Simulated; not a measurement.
**Al2O3 (0001) on Al(111): work function and capacitance**

How does Al2O3 (0001) on Al(111) act as a gate dielectric or work-function layer?

Method: plane-wave DFT, PBEsol, built-in PAW.

### Step 1. The starting structure

The cell holds 12 atoms: 12 Al. Its edges and angles: a = 4.759 Å, b = 4.759 Å, c = 25.251 Å, α = 90.0°, β = 90.0°, γ = 120.0°. Vacuum lies along c.

### Step 2. The bare metal

The metal alone, strained to the film's lattice, gives the work function from which the change is counted. The dipole correction removes the false field that a one-sided slab makes across the periodic vacuum, so each face gets a flat vacuum level of its own.

input.yaml reads:

```yaml
crystal:
  lattice:
    - [4.759, 0.0, 0.0]
    - [-2.3795, 4.1214149, 0.0]
    - [0.0, 0.0, 25.2510952316]
  atoms:
    - { symbol: Al, position: [0.0, 0.0, 0.3564201837] }
    - { symbol: Al, position: [0.33333333, 0.66666667, 0.3564201837] }
    - { symbol: Al, position: [0.66666667, 0.33333333, 0.3564201837] }
    - { symbol: Al, position: [0.0, 0.33333333, 0.4521400612] }
    - { symbol: Al, position: [0.33333333, 0.0, 0.4521400612] }
    - { symbol: Al, position: [0.66666667, 0.66666667, 0.4521400612] }
    - { symbol: Al, position: [0.0, 0.66666667, 0.5478599388] }
    - { symbol: Al, position: [0.33333333, 0.33333333, 0.5478599388] }
    - { symbol: Al, position: [0.66666667, 0.0, 0.5478599388] }
    - { symbol: Al, position: [0.0, 0.0, 0.6435798163] }
    - { symbol: Al, position: [0.33333333, 0.66666667, 0.6435798163] }
    - { symbol: Al, position: [0.66666667, 0.33333333, 0.6435798163] }
kpoints:
  mp_grid: { grid: [12, 12, 1] }
hamiltonian:
  xc: pbesol
scf:
  occupations: { method: fermi_dirac, width: 0.1 }
  convergence: { dr2_threshold: 1.0e-09 }
efield:
  axis: 3
  dipole_correction: true
  ramp_position: 0.97
  ramp_width: 0.06
relax:
  f_tol: 0.01
  max_steps: 90
  constraints: [{ sites: [0, 1, 2, 3, 4, 5] }]
output:
  write_potential: true
  write_density: true
  volumetric_format: npy
```

Run with:

```bash
$ dft run input.yaml --threads 4 --pin off --max-ram 12288MiB --backend cpu --events-out ev --progress --plain --runs-dir out
```

Numbers of over 12 decimals in the logs are rounded to 6 here.

Output:

```text
Engine: dft, aarch64-unknown-linux-gnu
Pseudopotentials: kind: paw
Pseudopotential: Al, paw, valence charge 3, recommended cutoff 420 eV (normal), Al.paw
Functional definition: PBEsol
  exchange = pbesol_x
  correlation = pbesol_c
Crystal: 12 atoms, lattice volume = 495.270 Å³
Basis set: ecut = 420 eV, 9535 PW (Γ), exchange–correlation on 64×64×360 points (8 copies of the dense FFT grid, shifted against one another)
Bands: 30, of which v1, the nominal top of the filled ones, is band 18 counted from 1 (17 counted from 0)
Symmetry: 18 space group operations
k-points: 19 of 144 (time reversal used)
Non-local potential: Al, projectors of the file, l = 0: 2, l = 1: 2, l = 2: 1
PAW form: soft (Blöchl's): semilocal exchange-correlation on the pseudo side does not see the compensation charge
PAW frozen core: Al, regenerated for the run's functional, and the local potential with it (the file was generated under x = pbe(κ = 0.804, μ = 0.219515), c = pbe(β = 0.066725))
PAW one-centre angular grid: Al, 110 points (default); XC on 64 Gauss nodes
Initial density: superposition of atomic densities (neutral atoms: chi_scale 0, normalization atom), corrected by the library's trained network
Initial wavefunctions: pseudopotential atomic-orbital guess
Functional: x = pbesol(κ = 0.804, μ = 0.123457), c = pbesol(β = 0.046)
SCF iter   1: F=—  HF=-6292.127324 eV  |F-HF|=—  |Δ(HF+E_count)|=         —  Δρ=1.91e-3  dr2=2.94e-1  ethr=1.77e-3  p=0.000 e·Å  D=1.32e-14 V/Å  ΔV_dip=-0.00 eV  dr2_dipole=1.37e-6  V_vac-E_F(+/−)=4.07/4.07 eV  ⟨swp⟩=11.7  Hψ=3848  notcnv=0  defer=1
efield: sawtooth ramp at fractional position 0.9700 (set: `efield.ramp_position`, or a place that a band, a saddle search or an elastic batch's reference lends), width 0.0600; the density the first Hamiltonian is built on has a dipole p = 0.000 e·Å; the dipole correction subtracts the counter field D = 1.32e-14 V/Å, which shifts the + side's vacuum level by -0.00 eV against the − side's; the planar-averaged density in the ramp window peaks in size at 9.5e-6 e/Å³
preconditioner: auto → LDOS  [metal: Δε(μ)=0.025 eV  Ē_g=6.490 eV  σ=0.100 eV  W_gap=0.06  n_scr=56 (ndim 8)  ℏωp=10.0 eV  f_vac=0.514  D(μ)=6.29/eV (n_scr^D=12)  β→1.0]
SCF iter   2: F=—  HF=-6292.109763 eV  |F-HF|=—  |Δ(HF+E_count)|=   1.76e-2  Δρ=5.85e-4  dr2=4.83e-3  ethr=8.16e-4  p=-0.000 e·Å  D=-5.10e-5 V/Å  ΔV_dip=0.00 eV  dr2_dipole=1.24e-6  V_vac-E_F(+/−)=4.14/4.14 eV  ⟨swp⟩=2.1  Hψ=755  notcnv=0  defer=7
SCF iter   3: F=—  HF=-6292.109750 eV  |F-HF|=—  |Δ(HF+E_count)|=   1.29e-5  Δρ=1.86e-4  dr2=8.45e-4  ethr=1.34e-5  p=-0.000 e·Å  D=-6.23e-6 V/Å  ΔV_dip=0.00 eV  dr2_dipole=8.68e-10  V_vac-E_F(+/−)=4.15/4.15 eV  ⟨swp⟩=2.6  Hψ=972  notcnv=0  defer=7
SCF iter   4: F=—  HF=-6292.109708 eV  |F-HF|=—  |Δ(HF+E_count)|=   4.24e-5  Δρ=3.16e-5  dr2=1.55e-5  ethr=2.35e-6  p=-0.000 e·Å  D=-3.94e-6 V/Å  ΔV_dip=0.00 eV  dr2_dipole=7.90e-11  V_vac-E_F(+/−)=4.15/4.15 eV  ⟨swp⟩=2.3  Hψ=873  notcnv=0  defer=7
SCF iter   5: F=—  HF=-6292.109711 eV  |F-HF|=—  |Δ(HF+E_count)|=   3.68e-6  Δρ=8.83e-6  dr2=1.39e-6  ethr=4.31e-8  p=-0.000 e·Å  D=-1.56e-6 V/Å  ΔV_dip=0.00 eV  dr2_dipole=2.32e-11  V_vac-E_F(+/−)=4.15/4.15 eV  ⟨swp⟩=2.6  Hψ=1051  notcnv=0  defer=7
SCF iter   6: F=—  HF=-6292.109725 eV  |F-HF|=—  |Δ(HF+E_count)|=   1.35e-5  Δρ=2.17e-6  dr2=6.56e-8  ethr=3.85e-9  p=-0.000 e·Å  D=-7.29e-7 V/Å  ΔV_dip=0.00 eV  dr2_dipole=6.76e-13  V_vac-E_F(+/−)=4.15/4.15 eV  ⟨swp⟩=2.4  Hψ=928  notcnv=0  defer=8
SCF iter   7: F=—  HF=-6292.109725 eV  |F-HF|=—  |Δ(HF+E_count)|=   1.33e-7  Δρ=2.76e-7  dr2=6.86e-9  ethr=1.82e-10  p=-0.000 e·Å  D=-5.39e-8 V/Å  ΔV_dip=0.00 eV  dr2_dipole=1.78e-12  V_vac-E_F(+/−)=4.15/4.15 eV  ⟨swp⟩=2.1  Hψ=894  notcnv=0  defer=8
SCF iter   8: F=-6292.109725 eV  HF=-6292.109725 eV  |F-HF|=2.01e-10  |Δ(HF+E_count)|=   4.07e-9  Δρ=4.81e-8  dr2=4.00e-11  ethr=2.78e-12  p=-0.000 e·Å  D=-1.98e-8 V/Å  ΔV_dip=0.00 eV  dr2_dipole=2.04e-13  V_vac-E_F(+/−)=4.15/4.15 eV  ⟨swp⟩=8.9  Hψ=3335  notcnv=0
SCF 1 converged in 8 iterations: F = -6292.109725 eV  dr2 = 4.00e-11
  greatest PAW one-centre occupation: 0.463 electrons in one spin orbital (limit 2), on the Al atom at site 2 (counted from 0), in its partial waves of l = 0
relax step   1: F+E_penalty+E_count = -6292.10972493 eV  Δ(F+E_penalty+E_count) = +0.000e0 eV  max|allowed force component| = 1.992e-2 eV/Å  Δτ_max = 0.0000 Å  (8 SCF iters, accepted)
Initial density: handed on by an earlier stage of this run
Initial wavefunctions: those handed on with the density
iter 1 solved again at ethr=2.90e-6 eV; its pass at ethr=3.10e-3 eV (dr2=1.04e-3 eV) is discarded
SCF iter   1: F=—  HF=-6292.109951 eV  |F-HF|=—  |Δ(HF+E_count)|=         —  Δρ=1.31e-4  dr2=1.06e-3  ethr=2.90e-6  p=-0.000 e·Å  D=-1.99e-8 V/Å  ΔV_dip=0.00 eV  dr2_dipole=1.71e-4  V_vac-E_F(+/−)=4.15/4.15 eV  ⟨swp⟩=1.0  Hψ=1596  notcnv=0  defer=10
efield: sawtooth ramp at fractional position 0.9700 (set: `efield.ramp_position`, or a place that a band, a saddle search or an elastic batch's reference lends), width 0.0600; the density the first Hamiltonian is built on has a dipole p = -0.000 e·Å; the dipole correction subtracts the counter field D = -1.99e-8 V/Å, which shifts the + side's vacuum level by +0.00 eV against the − side's; the planar-averaged density in the ramp window peaks in size at 1.5e-7 e/Å³
preconditioner: auto → LDOS  [metal: Δε(μ)=0.014 eV  Ē_g=6.478 eV  σ=0.100 eV  W_gap=0.04  n_scr=56 (ndim 8)  ℏωp=10.0 eV  f_vac=0.515  D(μ)=6.18/eV (n_scr^D=12)  β→1.0]
SCF iter   2: F=—  HF=-6292.109835 eV  |F-HF|=—  |Δ(HF+E_count)|=   1.16e-4  Δρ=9.10e-5  dr2=1.25e-4  ethr=2.90e-6  p=-0.000 e·Å  D=-6.47e-5 V/Å  ΔV_dip=0.00 eV  dr2_dipole=7.79e-6  V_vac-E_F(+/−)=4.15/4.15 eV  ⟨swp⟩=2.7  Hψ=846  notcnv=0  defer=10
SCF iter   3: F=—  HF=-6292.109831 eV  |F-HF|=—  |Δ(HF+E_count)|=   3.94e-6  Δρ=1.81e-5  dr2=1.61e-5  ethr=3.49e-7  p=0.000 e·Å  D=1.84e-5 V/Å  ΔV_dip=-0.00 eV  dr2_dipole=1.90e-6  V_vac-E_F(+/−)=4.15/4.15 eV  ⟨swp⟩=2.6  Hψ=973  notcnv=0  defer=10
SCF iter   4: F=—  HF=-6292.109832 eV  |F-HF|=—  |Δ(HF+E_count)|=   1.58e-7  Δρ=4.19e-6  dr2=1.13e-6  ethr=4.47e-8  p=0.000 e·Å  D=1.87e-5 V/Å  ΔV_dip=-0.00 eV  dr2_dipole=9.98e-8  V_vac-E_F(+/−)=4.15/4.15 eV  ⟨swp⟩=2.1  Hψ=827  notcnv=0  defer=10
SCF iter   5: F=—  HF=-6292.109847 eV  |F-HF|=—  |Δ(HF+E_count)|=   1.49e-5  Δρ=7.55e-7  dr2=1.17e-8  ethr=3.14e-9  p=0.000 e·Å  D=1.42e-5 V/Å  ΔV_dip=-0.00 eV  dr2_dipole=1.04e-9  V_vac-E_F(+/−)=4.15/4.15 eV  ⟨swp⟩=2.1  Hψ=816  notcnv=0  defer=10
SCF iter   6: F=-6292.109847 eV  HF=-6292.109847 eV  |F-HF|=3.31e-9  |Δ(HF+E_count)|=   2.96e-8  Δρ=1.55e-7  dr2=5.48e-10  ethr=2.78e-12  p=0.000 e·Å  D=1.37e-5 V/Å  ΔV_dip=-0.00 eV  dr2_dipole=1.11e-11  V_vac-E_F(+/−)=4.15/4.15 eV  ⟨swp⟩=9.7  Hψ=3609  notcnv=0
SCF 2 converged in 6 iterations: F = -6292.109847 eV  dr2 = 5.48e-10
  greatest PAW one-centre occupation: 0.463 electrons in one spin orbital (limit 2), on the Al atom at site 11 (counted from 0), in its partial waves of l = 0
relax step   2: F+E_penalty+E_count = -6292.10984654 eV  Δ(F+E_penalty+E_count) = -1.216e-4 eV  max|allowed force component| = 6.345e-3 eV/Å  Δτ_max = 0.0049 Å  (6 SCF iters, accepted)
NSCF: frozen V_eff on 19 k-points
the band table was solved once a step of the walk had ended and its energy, with any forces and stress, was formed, with the checks that follow a solve (3747 applications of the Hamiltonian). They found nothing against the state; the energy, forces and stress were not computed again (output.eigenvalues in the input reference)
SCF converged after 6 iterations
Free energy (F): -6292.109847 eV
Harris-Foulkes:  -6292.109847 eV  (|F-HF|=3.31e-9)
Internal energy: -6291.911772 eV  (E = F + TS)
E sigma→0 (E₀):  -6292.010809 eV
Entropy (-TS):   -0.198075 eV (-16.506 meV/atom)
Fermi energy:    0.678291 eV
Dipole field:    D = 0.000011 V/Å  (p = 0.000030 e·Å, saw-weighted, corrected)
Work function:   Φ+ = 4.1512 eV   Φ− = 4.1515 eV
Levels:          The Fermi level and band energies are counted from a zero that moves with the ramp; work functions are not
--- Per-component energies (eV) ---
  E_band       = -130.404357
  E_kinetic    = 272.696948
  E_local      = -9554.854834  (includes V_loc(G=0)·N_el)
  E_nonlocal   = 127.081784
  E_hartree    = 4707.528925
  E_xc         = -470.196314
  E_vxc        = -346.274365  (∫ρ·V_xc dr)
  E_paw        = -5457.293408  (= ΣΔE_a)
  E_vpaw       = -44.111995  (= ΣTr[D̂ρ^β])
  E_aug_tail   = -0.000029  (compensation charges beyond the density's cutoff)
  E_efield     = 0.000000  (sawtooth field / dipole correction)
  E_vefield    = 0.000000  (∫n·V_field dr)
  E_ewald      = 4082.895487
  E_core_change = 0.229668  (= ΣΔE_core)
  E_smearing   = -0.198075  (= −TS)
  E_closure    = 0.000000  (closes the sum)
  Σ components = -6292.109847   (vs F -6292.109847, Δ=0.00e0)
--- Forces (eV/Å), atoms counted from 1 ---
  atom   1  Al     0.00000000     0.00000000    -0.01165790
  atom   2  Al     0.00000000     0.00000000    -0.01165790
  atom   3  Al     0.00000000     0.00000000    -0.01165790
  atom   4  Al    -0.00000000     0.00000000     0.00956330
  atom   5  Al    -0.00000000     0.00000000     0.00956330
  atom   6  Al    -0.00000000     0.00000000     0.00956330
  atom   7  Al     0.00000000     0.00000000     0.00634481
  atom   8  Al     0.00000000     0.00000000     0.00634481
  atom   9  Al     0.00000000    -0.00000000     0.00634481
  atom  10  Al    -0.00000000    -0.00000000    -0.00424858
  atom  11  Al    -0.00000000    -0.00000000    -0.00424858
  atom  12  Al    -0.00000000     0.00000000    -0.00424858
  max |Σ_I F_I| component: 4.91e-6 eV/Å
--- Band table (eV; the first three rows and the last of 19) ---
  k-point 0: bands = [... 14 lower, -1.2427, -0.9760, -0.9760, -0.5265, 0.0755, 0.0755, 0.0767, 0.0767, ... 8 higher]
  k-point 1: bands = [... 14 lower, -0.7024, -0.6161, -0.4700, -0.4609, -0.2764, 0.1179, 0.2049, 0.6129, ... 8 higher]
  k-point 2: bands = [... 14 lower, -0.5132, -0.3545, -0.3007, -0.1202, 0.4395, 0.5898, 0.9270, 0.9765, ... 8 higher]
  k-point 18: bands = [... 14 lower, -0.5603, 0.7423, 0.7423, 0.7423, 1.6843, 1.6843, 1.6843, 2.3977, ... 8 higher]
--- Relaxed structure (2 steps of the walk, 2 accepted, 0 SCFs on fresh bases) ---
  F+E_penalty+E_count = -6292.10984654 eV   max|allowed force component| = 6.345e-3 eV/Å
  atoms:
    - { symbol: Al, position: [0.0, 0.0, 0.356420] }
    - { symbol: Al, position: [0.333333, 0.666667, 0.356420] }
    - { symbol: Al, position: [0.666667, 0.333333, 0.356420] }
    - { symbol: Al, position: [-2.7755575615628914e-17, 0.333333, 0.452140] }
    - { symbol: Al, position: [0.333333, 0.0, 0.452140] }
    - { symbol: Al, position: [0.666667, 0.666667, 0.452140] }
    - { symbol: Al, position: [-5.551115123125783e-17, 0.666667, 0.547665] }
    - { symbol: Al, position: [0.333333, 0.333333, 0.547665] }
    - { symbol: Al, position: [0.666667, 0.0, 0.547665] }
    - { symbol: Al, position: [0, 0, 0.643658] }
    - { symbol: Al, position: [0.333333, 0.666667, 0.643658] }
    - { symbol: Al, position: [0.666667, 0.333333, 0.643658] }
```

Wall time 13 s (4 threads of Arm Neoverse V1, shared host); peak memory 0.8 GiB.

Hardly anything moved in the relaxation; the energy changed by under 0.2 meV an atom.

Numbers from this step:

```
energy at zero smearing   : -6292.0108 eV
work function, upper face : 4.151 eV
dipole along the normal   : 2.98e-5 e·Å
```

Running mean over 2.417 and then 2.165 Å of the planar mean; the ramp of the sawtooth is left out. Table of electron's electrostatic potential energy less the Fermi level by z:

```csv
z (Å),electron's electrostatic potential energy less the Fermi level (eV)
3.5,4.15
4.0,4.15
4.5,4.14
5.0,4.13
5.5,4.07
6.0,3.86
6.5,3.26
7.0,2.12
7.5,0.460
8.0,-1.41
8.5,-3.05
9.0,-4.17
9.5,-4.73
10.0,-4.88
10.5,-4.91
11.0,-4.92
11.5,-4.92
12.0,-4.93
12.5,-4.93
13.0,-4.93
13.5,-4.92
14.0,-4.91
14.5,-4.89
15.0,-4.88
15.5,-4.82
16.0,-4.51
16.5,-3.68
17.0,-2.29
17.5,-0.486
18.0,1.33
18.5,2.75
19.0,3.62
19.5,3.99
20.0,4.10
20.5,4.14
21.0,4.15
21.5,4.15
22.0,4.15
```

The relaxation took 2 steps and lowered the energy by 1.2e-4 eV; the largest force on the free atoms ends at 0.0063 eV/Å.

The work function of the upper face is 4.15 eV.

(Continued in part 2 of 5.)

[Logs are printed without paths, hosts, clocks, repeated set-up lines and the standing remarks that a program may print on its own settings, such as how far it seeks lower states.]

[Hosts, paths, dates, database ids (printed as entryN), source tags and the programs' standing remarks are cut or masked in the printed files.]

[Maps of the electrostatic potential energy from the program leave out the sawtooth potential of an applied field or a dipole correction, so their vacuum need not be flat; planar profiles and work functions include it.]
